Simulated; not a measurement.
# Pt(111) / 4.5 Å / 2 layers Zn(0001) / 4.5 Å / Pt(111): current against voltage, part 2 of 2

How does Pt(111) / 4.5 Å / 2 layers Zn(0001) / 4.5 Å / Pt(111) conduct as the bias rises, and where does the voltage fall?

unnamed code; plane-wave DFT, PBE, PAW files; density and current solved under bias between two reservoirs (Landauer), atoms on ideal sites; PAW set soft_1.

So far. Step 2 (With a voltage probe of 50 meV): The biased cycles converged, and the potential of a lead differs from one period to the next by at most 28 meV, within some hundredths of an eV as wanted.

### 3. Coherent transport alone

The probe is taken away, which leaves coherent transport: elastic scattering and the film's resonances stay, the loss of phase and energy in the film goes, and states bound in the film are filled by rule, by the side they lie on.

Contents of input.yaml:

```yaml
crystal:
  lattice:
    - [2.7731313745, 0.0, 0.0]
    - [-1.3865656872, 2.4016022183, 0.0]
    - [0.0, 0.0, 70.5689291131]
  atoms:
    - { symbol: Pt, position: [0.0, 0.0, 0.0991937966] }
    - { symbol: Pt, position: [0.3333333333, 0.6666666667, 0.1312794795] }
    - { symbol: Pt, position: [0.6666666667, 0.3333333333, 0.1633651625] }
    - { symbol: Pt, position: [0.0, 0.0, 0.1954508454] }
    - { symbol: Pt, position: [0.3333333333, 0.6666666667, 0.2275365284] }
    - { symbol: Pt, position: [0.6666666667, 0.3333333333, 0.2596222113] }
    - { symbol: Pt, position: [0.0, 0.0, 0.2917078943] }
    - { symbol: Pt, position: [0.3333333333, 0.6666666667, 0.3237935772] }
    - { symbol: Pt, position: [0.6666666667, 0.3333333333, 0.3558792602] }
    - { symbol: Pt, position: [0.0, 0.0, 0.3879649431] }
    - { symbol: Pt, position: [0.3333333333, 0.6666666667, 0.4200506261] }
    - { symbol: Zn, position: [0.6666666667, 0.3333333333, 0.4838180668] }
    - { symbol: Zn, position: [0.3333333333, 0.6666666667, 0.5161819332] }
    - { symbol: Pt, position: [0.0, 0.0, 0.5799493739] }
    - { symbol: Pt, position: [0.3333333333, 0.6666666667, 0.6120350569] }
    - { symbol: Pt, position: [0.6666666667, 0.3333333333, 0.6441207398] }
    - { symbol: Pt, position: [0.0, 0.0, 0.6762064228] }
    - { symbol: Pt, position: [0.3333333333, 0.6666666667, 0.7082921057] }
    - { symbol: Pt, position: [0.6666666667, 0.3333333333, 0.7403777887] }
    - { symbol: Pt, position: [0.0, 0.0, 0.7724634716] }
    - { symbol: Pt, position: [0.3333333333, 0.6666666667, 0.8045491546] }
    - { symbol: Pt, position: [0.6666666667, 0.3333333333, 0.8366348375] }
    - { symbol: Pt, position: [0.0, 0.0, 0.8687205205] }
    - { symbol: Pt, position: [0.3333333333, 0.6666666667, 0.9008062034] }
kpoints:
  mp_grid: { grid: [8, 8, 1] }
hamiltonian:
  xc: pbe
  pseudopotentials: { kind: paw, paw: { folder: soft_1 } }
scf:
  occupations: { method: fermi_dirac, width: 0.1 }
  max_iter: 80
output:
  current_voltage:
    leads: [[4, 5], [17, 18]]
    bias: [0.5]
    kmesh: [16, 16]
    de: 0.036
    electrode_ends: [10, 13]
  write_potential: true
  write_density: true
  volumetric_format: npy
```

On the command line:

```bash
> dft run input.yaml --threads 4 --pin off --max-ram 15360MiB --backend cpu --events-out ev --progress --plain --runs-dir out
```

Numbers of over 12 decimals in the logs are rounded to 6 here.

Log:

```text
[...]
Crystal: 24 atoms, lattice volume = 469.986 Å³
Basis set: ecut = 420 eV, 9247 PW (Γ)
Bands: 252, of which v1, the nominal top of the filled ones, is band 210 counted from 1 (209 counted from 0)
Symmetry: 6 space group operations
[...]
k-points: 10 of 64 (time reversal used)
[...]
SCF iter   1: F=—  HF=-282186.678581 eV  |F-HF|=—  |Δ(HF+E_count)|=         —  Δρ=7.46e-2  dr2=5.38e1  ethr=3.10e-3  ⟨swp⟩=6.3  Hψ=9997  notcnv=0  defer=33
[...]
SCF iter  14: F=-282178.927738 eV  HF=-282178.927738 eV  |F-HF|=1.44e-8  |Δ(HF+E_count)|=   2.21e-8  Δρ=1.03e-6  dr2=1.55e-8  ethr=2.38e-11  ⟨swp⟩=12.4  Hψ=9789  notcnv=0
SCF 1 converged in 14 iterations: F = -282178.927738 eV  dr2 = 1.55e-8
[...]
bias +0 V, iteration  1: dr2 1.48e-1 eV, mean Fermi level 15.9264 eV
bias +0 V, iteration  2: dr2 4.26e-3 eV, mean Fermi level 15.9257 eV
bias +0 V, iteration  3: dr2 2.55e-3 eV, mean Fermi level 15.9275 eV
bias +0 V, iteration  4: dr2 3.10e-4 eV, mean Fermi level 15.9269 eV
bias +0 V, iteration  5: dr2 1.18e-4 eV, mean Fermi level 15.9276 eV
bias +0 V, iteration  6: dr2 1.23e-5 eV, mean Fermi level 15.9273 eV
bias +0 V, iteration  7: dr2 5.20e-6 eV, mean Fermi level 15.9275 eV
bias +0 V, iteration  8: dr2 9.78e-7 eV, mean Fermi level 15.9274 eV
bias +0 V, iteration  9: dr2 2.04e-7 eV, mean Fermi level 15.9274 eV
bias +0 V, iteration 10: dr2 1.07e-7 eV, mean Fermi level 15.9273 eV
bias +0 V, iteration 11: dr2 1.04e-8 eV, mean Fermi level 15.9274 eV
bias +0.5 V, iteration  1: dr2 2.57e3 eV, mean Fermi level 15.9540 eV
bias +0.5 V, iteration  2: dr2 1.06e3 eV, mean Fermi level 15.9359 eV
bias +0.5 V, iteration  3: dr2 1.63e1 eV, mean Fermi level 15.9247 eV
bias +0.5 V, iteration  4: dr2 1.50e0 eV, mean Fermi level 15.9258 eV
bias +0.5 V, iteration  5: dr2 1.12e0 eV, mean Fermi level 15.9188 eV
bias +0.5 V, iteration  6: dr2 2.59e-1 eV, mean Fermi level 15.9192 eV
bias +0.5 V, iteration  7: dr2 5.60e-2 eV, mean Fermi level 15.9162 eV
bias +0.5 V, iteration  8: dr2 3.60e-3 eV, mean Fermi level 15.9174 eV
bias +0.5 V, iteration  9: dr2 9.63e-4 eV, mean Fermi level 15.9167 eV
bias +0.5 V, iteration 10: dr2 2.08e-3 eV, mean Fermi level 15.9173 eV
bias +0.5 V, iteration 11: dr2 2.39e-3 eV, mean Fermi level 15.9173 eV
bias +0.5 V, iteration 12: dr2 3.48e-4 eV, mean Fermi level 15.9170 eV
bias +0.5 V, iteration 13: dr2 3.62e-6 eV, mean Fermi level 15.9169 eV
bias +0.5 V, iteration 14: dr2 6.23e-7 eV, mean Fermi level 15.9169 eV
bias +0.5 V, iteration 15: dr2 1.66e-7 eV, mean Fermi level 15.9169 eV
bias +0.5 V, iteration 16: dr2 2.03e-8 eV, mean Fermi level 15.9169 eV
transmission: 150 of 1500 steps passed
transmission: 300 of 1500 steps passed
[...]
transmission: 1500 of 1500 steps passed
[...]
SCF converged after 14 iterations
Free energy (F): -282178.927738 eV
[...]
Internal energy: -282177.573055 eV  (E = F + TS)
E sigma→0 (E₀):  -282178.250397 eV
Entropy (-TS):   -1.354683 eV (-56.445 meV/atom)
Fermi energy:    15.922633 eV
[...]
--- Band table (eV; the first three rows and the last of 10) ---
  k-point 0: bands = [... 206 lower, 14.7004, 14.7004, 14.7004, 14.8182, 15.0105, 15.0105, 15.0105, 15.0105, ... 38 higher]
  k-point 1: bands = [... 206 lower, 14.5784, 14.5924, 14.7641, 14.7641, 14.8743, 14.9141, 15.0462, 15.0463, ... 38 higher]
  k-point 2: bands = [... 206 lower, 14.9460, 14.9600, 14.9707, 14.9707, 15.1331, 15.1332, 15.4159, 15.4159, ... 38 higher]
  k-point 9: bands = [... 206 lower, 15.9587, 15.9587, 15.9764, 15.9765, 18.7089, 18.8268, 19.0785, 19.8447, ... 38 higher]
--- Current–voltage curve ---
[...]
electrodes : end at 29.64 and 40.93 Å
  density    : 268 bands, filled at a thermal energy of 1.000e-1 eV; current at 300 K
[...]
At 0 V the conductance is 7.5539e-6 S, 1.1342e14 S/m².
```

Run time: 7.5 min. Hardware: 4 threads of Arm Neoverse V1, shared host; peak memory 3.1 GiB; 28 min of CPU time.

This step gave:

- conductance at 0 V: 1.13e14 S/m²
- conductance at 0 V per cell: 0.09749 G₀
- current at 0.5 V: 3.05e-6 A
- voltage drop at 0.5 V: 0.4890 V
- I/V at the lowest positive bias, per cell: 0.07883 G₀

Cell area 6.660 Å². Table of current through one cell, I by bias:

```
bias (V)  current through one cell, I (μA)
   0.000                                 0
   0.500                              3.05
```

Curves for up to five of the biases; the window between the two Fermi levels is ±V/2. Transmission per spin, zone mean against energy, zero at the mean Fermi level; read off at these points:

```csv
energy (eV),0 V,0.5 V
-0.540,-,0.0277
-0.504,-,0.0298
-0.468,-,0.0331
-0.432,-,0.0376
-0.396,-,0.0434
-0.360,-,0.0523
-0.324,-,0.0667
-0.288,0.0780,0.0635
-0.252,0.0814,0.0627
-0.216,0.0845,0.0710
-0.180,0.103,0.0749
-0.144,0.0973,0.0771
-0.108,0.106,0.0779
-0.072,0.118,0.0775
-0.036,0.134,0.0770
0.000,0.0869,0.0875
0.036,0.0687,0.0809
0.072,0.0699,0.100
0.108,0.0738,0.0984
0.144,0.0773,0.0737
0.180,0.0783,0.0732
0.216,0.0766,0.0678
0.252,0.0736,0.0772
0.288,0.0706,0.0785
0.324,-,0.0769
0.360,-,0.0738
0.396,-,0.0711
0.432,-,0.0690
0.468,-,0.0671
0.504,-,0.0649
0.540,-,0.0623
```

Table of open channels of the leads at 0 V, zone mean by energy, zero at the Fermi level:

```csv
energy (eV),channels left,channels right
-0.288,1.91,1.91
-0.252,1.91,1.91
-0.216,1.81,1.81
-0.180,2,2
-0.144,2.05,2.05
-0.108,1.98,1.98
-0.072,2,2
-0.036,1.98,1.98
0.000,1.84,1.84
0.036,1.82,1.82
0.072,1.62,1.62
0.108,1.35,1.35
0.144,1.30,1.30
0.180,1.23,1.23
0.216,1.16,1.16
0.252,1.09,1.09
0.288,1.07,1.07
```

The Hartree potential energy less that at 0 V, planar mean, 0.5 V by z:

z (Å), Hartree potential energy less that at 0 V, planar mean, 0.5 V (eV) and a bar from the least value:
```
        0     -0.013 ###############
        2      0.079 ####################
        4      0.171 ##########################
        6      0.238 ##############################
        8      0.239 ##############################
       10      0.239 ##############################
       12      0.239 ##############################
       14      0.239 ##############################
       16      0.239 ##############################
       18      0.236 ##############################
       20      0.233 ##############################
       22      0.232 ##############################
       24      0.232 ##############################
       26      0.232 ##############################
       28      0.232 ##############################
       30      0.233 ##############################
       32      0.132 ########################
       34      0.138 ########################
       36      0.138 ########################
       38     -0.016 ###############
       40     -0.237 #
       42     -0.247 #
       44     -0.253 
       46     -0.254 
       48     -0.256 
       50     -0.258 
       52     -0.258 
       54     -0.257 
       56     -0.257 
       58     -0.258 
       60     -0.259 
       62     -0.260 
       64     -0.260 
       66     -0.221 ##
       68     -0.131 ########
       70     -0.039 #############
```

The conductance at 0 V is 1.1e14 S/m², 10 % over the 1.0e14 S/m² of the last finished run.

### 4. Results

```yaml
conductance_at_0_v_with_the_probe: 1.0e14 S/m²
current_density_at_0p5_v_with_the_probe: 4.81e13 A/m²
voltage_drop_at_0p5_v_with_the_probe: 0.489 V
```

**Reading.** With the voltage probe the junction passes 4.8e13 A/m² at 0.5 V and has a conductance of 1.0e14 S/m² at 0 V. With 0.088 G0 per surface cell the junction lies between tunnelling and contact. 97.8 % of the bias falls between the cuts in the two leads at 0.5 V, the rest at the reservoirs. On every other k-point the current with the probe differs by up to 6.0 % (at 0.5 V), a sign, though no proof, that the mesh serves. On every other k-point the current without the probe differs by up to 13 % (at 0.5 V), so the mesh isn't converged. With the voltage probe the current at 0.5 V is 1.05 times that of coherent transport alone, a difference no larger than the currents' own change on the half mesh. Spin-orbit coupling is left out, which matters for Pt. Zn(0001) is stretched by 4.1 % in plane to fit Pt(111), at its own atomic volume.

[Logs are printed without paths, hosts, clocks, repeated set-up lines and the standing remarks that a program may print on its own settings, such as how far it seeks lower states.]

[Hosts, paths, dates, database ids (printed as entryN), source tags and the programs' standing remarks are cut or masked in the printed files.]
